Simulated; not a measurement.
# Quasiparticle gap of InSe/InSe/InSe (GaSe type multilayer), part 3 of 3

Aim: the quasiparticle gap of InSe/InSe/InSe (GaSe type multilayer), starting from PBEsol.

PBEsol, then G0W0 on it, plane waves, PAW. Known limits of the many-body steps: not at the basis limit; coarse mesh for a sheet; no spin-orbit coupling.

So far. Step 3 (Bands along the symmetry lines): The gap is indirect, with the least direct gap 0.09 eV higher. Step 4 (The quasiparticle correction): The gap on the mesh goes from 0.99 eV to 1.61 eV, a correction of +0.62 eV. Between the two edge states, bare exchange in place of the xc potential would open the gap by 4.33 eV, and correlation takes back 3.72 eV. The start differs from the 0.91 eV found before because this mesh misses an edge.

## (5) Spin-orbit coupling

Spin-orbit coupling can split or shift the edges; a non-collinear run measures by how much.

This step: DFT, PBEsol with spin-orbit coupling, plane waves, PAW.

input.yaml

```yaml
crystal:
  lattice:
    - [3.9546242821, 0.0, 0.0]
    - [-1.9773121411, 3.4248050907, 0.0]
    - [0.0, 0.0, 66.5]
  atoms:
    - { symbol: In, position: [0.3333333333, 0.6666666667, 0.3980441747] }
    - { symbol: In, position: [0.3333333333, 0.6666666667, 0.3566614305] }
    - { symbol: Se, position: [0.6666666667, 0.3333333333, 0.4174935535] }
    - { symbol: Se, position: [0.6666666667, 0.3333333333, 0.3371525813] }
    - { symbol: In, position: [0.6666666667, 0.3333333333, 0.5206742294] }
    - { symbol: In, position: [0.6666666667, 0.3333333333, 0.4793257706] }
    - { symbol: Se, position: [0.3333333333, 0.6666666667, 0.540106907] }
    - { symbol: Se, position: [0.3333333333, 0.6666666667, 0.459893093] }
    - { symbol: In, position: [0.3333333333, 0.6666666667, 0.6433385695] }
    - { symbol: In, position: [0.3333333333, 0.6666666667, 0.6019558253] }
    - { symbol: Se, position: [0.6666666667, 0.3333333333, 0.6628474187] }
    - { symbol: Se, position: [0.6666666667, 0.3333333333, 0.5825064465] }
  periodic: [true, true, false]
kpoints:
  mp_grid: { grid: [6, 6, 1] }
  band_path:
    path:
      - [0.0, 0.0, 0.0]
      - [0.5, 0.0, 0.0]
      - [0.3333333333, 0.3333333333, 0.0]
      - [0.1, 0.0, 0.0]
    npoints: 1
hamiltonian:
  xc: pbesol
scf:
  occupations: { method: fermi_dirac, width: 0.02 }
  n_extra_bands: 16
magnetization:
  noncollinear: true
  spin_orbit: true
output:
  eigenvalues: true
  forces: true
  stress: true
```

Command:

```bash
> dft run input.yaml --threads 3 --pin off --max-ram 92160MiB --backend cuda --events-out ev --progress --plain --runs-dir out --devices 1 --max-vram 13GiB
```

Numbers of over 12 decimals in the logs are rounded to 6 here.

What it wrote:

```text
[...]
GPUs: using 1 of 1 available (devices: 1).
[...]
non-collinear run that drives no moment, with spin-orbit: no starting moment large enough to seed its density (crystal.atoms[].spin), no starting occupations that ask for one, no magnetisation constraint and no magnetic field, so the semilocal B_xc is pinned to zero
[...]
GPU FFT provider: cuFFT
GPU libraries: cuBLAS 13.8.2, cuFFT 12.4.0, cuSOLVER 12.3.4
Crystal: 12 atoms, lattice volume = 900.664 Å³
Basis set: ecut = 420 eV, 17827 PW (Γ), exchange–correlation on 54×54×900 points (8 copies of the dense FFT grid, shifted against one another)
Bands: 190, of which v1, the nominal top of the filled ones, is band 174 counted from 1 (173 counted from 0)
Symmetry: 12 space group operations + 12 with time reversal
[...]
k-points: 7 of 36 (time reversal used)
Projection manifold: j_resolved (fully-relativistic pseudo-atomic orbitals)
[...]
GPU buffer pool allocated for 328050 grid points (all kernels)
[...]
SCF iter   1: F=—  HF=-65716.937500 eV  |F-HF|=—  |Δ(HF+E_count)|=         —  Δρ=1.81e-2  dr2=5.14e0  dr2_m=0.00e0 (ungated)  ethr=2.98e-3  |M|=0.00e0 ∫|m|=0.00e0 μB  |m|>n=0.0e0 m-floor=0.0e0 τ_xc=0.0e0  β_m=0.30  ⟨swp⟩=1.3  Hψ=9957  notcnv=0
[...]
spin=Noncollinear: Resta preconditioning applied to the charge; magnetization (m_x, m_y, m_z) channels mix plain (no charge-response kernel on spin).
[...]
site 10: m = (+0.0000, +0.0000, +0.0000) μB, |m| = 0.0000 μB  (R = 1.08 Å)
  site 11: m = (+0.0000, +0.0000, +0.0000) μB, |m| = 0.0000 μB  (R = 1.08 Å)
Free energy (F): -65715.550064 eV
[...]
Internal energy: -65715.550064 eV  (E = F + TS)
E sigma→0 (E₀):  -65715.550064 eV
Fermi energy:    -5.019745 eV
[...]
--- Forces (eV/Å), atoms counted from 1 ---
  atom   1  In     0.00000000     0.00000000    -0.03618488
  atom   2  In     0.00000000     0.00000000    -0.04923325
  atom   3  Se     0.00000000    -0.00000000    -0.01206774
  atom   4  Se    -0.00000000    -0.00000000    -0.05988787
  atom   5  In    -0.00000000    -0.00000000    -0.01777061
  atom   6  In    -0.00000000    -0.00000000     0.01777061
  atom   7  Se    -0.00000000     0.00000000    -0.00408585
  atom   8  Se     0.00000000     0.00000000     0.00408585
  atom   9  In     0.00000000     0.00000000     0.04923325
  atom  10  In     0.00000000     0.00000000     0.03618488
  atom  11  Se    -0.00000000    -0.00000000     0.05988787
  atom  12  Se     0.00000000    -0.00000000     0.01206774
  max |Σ_I F_I| component: 5.09e-17 eV/Å
--- 2D stress c σ (N/m, compression-positive) ---
        3.806819       0.000000       0.000000
        0.000000       3.806819       0.000000
        0.000000       0.000000       0.000000
  P = ½ c Tr σ = 3.8068 N/m
--- Band table (eV; the first three rows and the last of 7) ---
  k-point 0: bands = [... 170 lower, -6.0956, -6.0956, -5.5141, -5.5141, -4.5490, -4.5490, -3.9901, -3.9901, ... 12 higher]
  k-point 1: bands = [... 170 lower, -5.8751, -5.8751, -5.5337, -5.5337, -3.4026, -3.4026, -3.2312, -3.2312, ... 12 higher]
  k-point 2: bands = [... 170 lower, -6.3715, -6.3715, -6.2897, -6.2897, -3.8138, -3.8138, -3.5772, -3.5772, ... 12 higher]
  k-point 6: bands = [... 170 lower, -6.9409, -6.8747, -6.8504, -6.7803, -3.8769, -3.8741, -3.6161, -3.5934, ... 12 higher]
[key lines of the parts left out:]
SCF converged after 11 iterations
Magnetization: |M| = 0.0000 μB,  M = (+0.0000, +0.0000, +0.0000) μB
```

Run time: 15 s. Hardware: 1 × NVIDIA H100 80GB HBM3 (shared by 6 runs) with 3 threads of AMD EPYC 7R13 (Zen 3), shared host; peak memory 1.7 GiB.

Numbers from this step:

* gap: 0.8944 eV
* valence top at: k = (0.100, 0.000, 0.000)
* conduction bottom at: Γ
* least direct gap: 0.9651 eV
* cell height: 66.50 Å
* thickness between outer atoms: 21.66 Å
* ionisation potential (top face): 5.443 eV
* electron affinity (top face): 4.549 eV

The gap stands −0.02 eV against PBEsol.

With spin-orbit coupling the PBEsol gap goes from 0.910 eV to 0.894 eV, a change of −0.016 eV, read at the same corners and edge points and on the mesh. Added to the G0W0 gap, 1.525 eV (1.610 eV on the mesh, less 0.085 eV for edges off it), it gives 1.510 eV.

## (6) What came out

| Quantity | Value |
| --- | --- |
| PBEsol gap | 0.91 eV, indirect |
| G0W0 gap on the mesh | 1.61 eV, from k = Γ to k = Γ |
| G0W0 gap over the zone (rigid shift) | 1.53 eV |
| with the spin-orbit change | 1.51 eV |
| GW settings | 6×6×1 mesh, 1197 empty bands, screening to 70 eV |
| known limits | not at the basis limit; coarse mesh for a sheet |

What this shows: The correction moves the gap on the mesh from 0.99 eV to 1.61 eV (+0.62 eV): the valence edge shifts by −0.21 eV and the conduction edge by +0.40 eV on the run's own scale; in a sheet such absolute shifts are far from their band limit. Z is 0.76 and 0.78 at the edges, as usual for well-defined quasiparticles. The GW step took 3.9 min, about 18 times the 13 s of the PBEsol step. The run is at finite bands, cutoff and mesh; with a second rung (566 bands and 38 eV gave 1.59 eV, 1284 bands and 70 eV 1.61 eV), a line in one over the bands estimates the limit at 1.63 eV on this mesh. The mesh in the plane is coarse for a sheet; gap and any exciton binding can still move on denser ones.

[Paths, hosts, dates, memory and timing lines, banners, echoed tables and standing remarks are left out of the program output.]

[Logs are printed without paths, hosts, clocks, repeated set-up lines and the standing remarks that a program may print on its own settings, such as how far it seeks lower states.]

[Runs of the session that timed out or met a known fault of the program may be left out.]

[Cells called generated may have been cut or substituted from an entry of the Crystallography Open Database or the Materials Project.]

[Hosts, paths, dates, database ids (printed as entryN), source tags and the programs' standing remarks are cut or masked in the printed files.]
